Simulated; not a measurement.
Records of electronic-structure calculations.

**SrCaH2Br2 (built on the sites of a database entry of CaHBr): the cell at rest**

It takes space group P4mm (No. 99, tetragonal). The conventional cell has a = 4.027 Å, b = 4.027 Å, c = 7.227 Å, α = 90.00°, β = 90.00°, γ = 90.00°. Sr has 4 H at 2.44 Å and 6 Br at 3.10 to 3.77 Å nearest. Ca has 4 H at 2.36 Å and 6 Br at 3.07 to 3.84 Å and 4 Sr at 3.87 Å nearest. Nearest to H lie 2 Ca at 2.36 Å and 2 Sr at 2.44 Å. Nearest to Br lie 4 Ca at 3.07 Å and 4 H at 3.12 Å and 2 Sr at 3.46 to 3.77 Å. Nearest to Br lie 4 Sr at 3.10 Å and 4 H at 3.29 Å and 2 Ca at 3.39 to 3.84 Å. Farther neighbours and most contacts between anions are not listed.

| Quantity | Value |
| --- | --- |
| method | DFT PBEsol, scalar-relativistic, plane waves, PAW |
| program | unnamed code |
| settings of one run | cutoff 420 eV, 6×6×4 k-mesh, fixed occupations |
| cost | 4 runs, 25 s in all on 8 threads of Arm Neoverse V2, shared host (the runs of this entry) |
| notes | The structure was built from a prototype and need not be the compound’s stable phase. The starting cell was built on a prototype and not taken from a measurement, so the phase need not exist. |
| space group after relaxation (within 0.01 Å) | P4mm |
| lattice constant a | 4.027 Å |
| lattice constant b | 4.027 Å |
| lattice constant c | 7.227 Å |
| volume per atom | 19.5 Å³ |
| gap on the k-mesh | 3.47 eV |

The largest force component left is 0.14 meV/Å and the pressure is 0.000 GPa, within the tolerances set. The cell now holds 19.53 Å³/atom. The relaxation keeps the symmetry of its start, so it says nothing on stability against lower symmetry.

[Hosts, paths, dates, database ids (printed as entryN), source tags and the programs' standing remarks are cut or masked in the printed files.]
